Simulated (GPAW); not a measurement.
```cif
data_nb7cu
_symmetry_space_group_name_H-M 'P 1'
_symmetry_Int_Tables_number 1
_cell_length_a 9.0000
_cell_length_b 9.0000
_cell_length_c 37.4460
_cell_angle_alpha 90.000
_cell_angle_beta 90.000
_cell_angle_gamma 90.000
_cell_volume 3033.13
loop_
_atom_site_label
_atom_site_type_symbol
_atom_site_fract_x
_atom_site_fract_y
_atom_site_fract_z
_atom_site_occupancy
Nb1 Nb 0.50000 0.50000 0.03138 1
Nb2 Nb 0.50000 0.50000 0.09414 1
Nb3 Nb 0.50000 0.50000 0.15689 1
Nb4 Nb 0.50000 0.50000 0.21965 1
Nb5 Nb 0.50000 0.50000 0.28241 1
Nb6 Nb 0.50000 0.50000 0.34516 1
Nb7 Nb 0.50000 0.50000 0.40792 1
Cu8 Cu 0.50000 0.50000 0.46929 1
Cu9 Cu 0.50000 0.50000 0.53071 1
Nb10 Nb 0.50000 0.50000 0.59208 1
Nb11 Nb 0.50000 0.50000 0.65484 1
Nb12 Nb 0.50000 0.50000 0.71759 1
Nb13 Nb 0.50000 0.50000 0.78035 1
Nb14 Nb 0.50000 0.50000 0.84311 1
Nb15 Nb 0.50000 0.50000 0.90586 1
Nb16 Nb 0.50000 0.50000 0.96862 1
_calc_subject 'The basis that the transmission of a Nb chain with two Cu atoms in line needs'
_calc_method 'GPAW LCAO, PAW setups; Landauer transmission from Green's functions with principal layers (ASE), zero bias (and 1 further level or step)'
_calc_program 'GPAW 26.7.0'
_calc_settings_of_one_run 'DZP basis, PBE, grid spacing 0.2 Å, smearing width 0.1 eV, energies (-2, 2, 0.05) eV, broadening 0.0001 eV, 1×1×2 SCF mesh, 10 k-points along the leads, period 11.75 Å, temperature 500 K, bias (0.1, 0.2, 0.5, 1, 1.5, 2) V'
_calc_cost '6 runs, 18 min in all on 1 thread of Arm Neoverse V2, shared host (the runs of this entry)'
_calc_notes 'The geometry was built from estimated bond lengths and not relaxed, so the numbers describe this model structure. The run had no spin polarisation, so a magnetic state, which chains and small molecules with open shells often have, wasn’t tested. The currents use the zero-bias T(E) throughout, which holds only while the bias is small against the distance to the nearest feature.'
_calc_conductance '0.991 G₀'
_calc_transmission_at_the_fermi_level_mean_of_the_spins '0.990'
_calc_thermopower 'about 0 (under 1.5 μV/K)'
```

```cif
data_nb15h
_symmetry_space_group_name_H-M 'P 1'
_symmetry_Int_Tables_number 1
_cell_length_a 9.0000
_cell_length_b 9.0000
_cell_length_c 35.2500
_cell_angle_alpha 90.000
_cell_angle_beta 90.000
_cell_angle_gamma 90.000
_cell_volume 2855.25
loop_
_atom_site_label
_atom_site_type_symbol
_atom_site_fract_x
_atom_site_fract_y
_atom_site_fract_z
_atom_site_occupancy
Nb1 Nb 0.50000 0.50000 0.03333 1
Nb2 Nb 0.50000 0.50000 0.10000 1
Nb3 Nb 0.50000 0.50000 0.16667 1
Nb4 Nb 0.50000 0.50000 0.23333 1
Nb5 Nb 0.50000 0.50000 0.30000 1
Nb6 Nb 0.50000 0.50000 0.36667 1
Nb7 Nb 0.50000 0.50000 0.43333 1
Nb8 Nb 0.50000 0.50000 0.50000 1
H9 H 0.64233 0.50000 0.50000 1
Nb10 Nb 0.50000 0.50000 0.56667 1
Nb11 Nb 0.50000 0.50000 0.63333 1
Nb12 Nb 0.50000 0.50000 0.70000 1
Nb13 Nb 0.50000 0.50000 0.76667 1
Nb14 Nb 0.50000 0.50000 0.83333 1
Nb15 Nb 0.50000 0.50000 0.90000 1
Nb16 Nb 0.50000 0.50000 0.96667 1
_calc_subject 'Ballistic transport through a Nb chain with an H atom on top of one atom, cheap and dear'
_calc_method 'GPAW LCAO, PAW setups; Landauer transmission from Green's functions with principal layers (ASE), zero bias (and 1 further level or step)'
_calc_program 'GPAW 26.7.0'
_calc_settings_of_one_run 'DZP basis, PBE, grid spacing 0.2 Å, smearing width 0.1 eV, energies (-2, 2, 0.05) eV, broadening 0.0001 eV, 1×1×2 SCF mesh, 10 k-points along the leads, period 11.75 Å, temperature 77 K, bias (0.1, 0.2, 0.5, 1, 1.5, 2) V'
_calc_cost '6 runs, 18 min in all on 1 thread of Arm Neoverse V2, shared host (the runs of this entry)'
_calc_notes 'The geometry was built from estimated bond lengths and not relaxed, so the numbers describe this model structure. The run had no spin polarisation, so a magnetic state, which chains and small molecules with open shells often have, wasn’t tested. The currents use the zero-bias T(E) throughout, which holds only while the bias is small against the distance to the nearest feature.'
_calc_conductance '5.00 G₀'
_calc_transmission_at_the_fermi_level_mean_of_the_spins '5.00'
_calc_thermopower 'about 0 (under 1.5 μV/K)'
```

[Logs are printed without paths, hosts, clocks, repeated set-up lines and the standing remarks that a program may print on its own settings, such as how far it seeks lower states.]

[Hosts, paths, dates, database ids (printed as entryN), source tags and the programs' standing remarks are cut or masked in the printed files.]
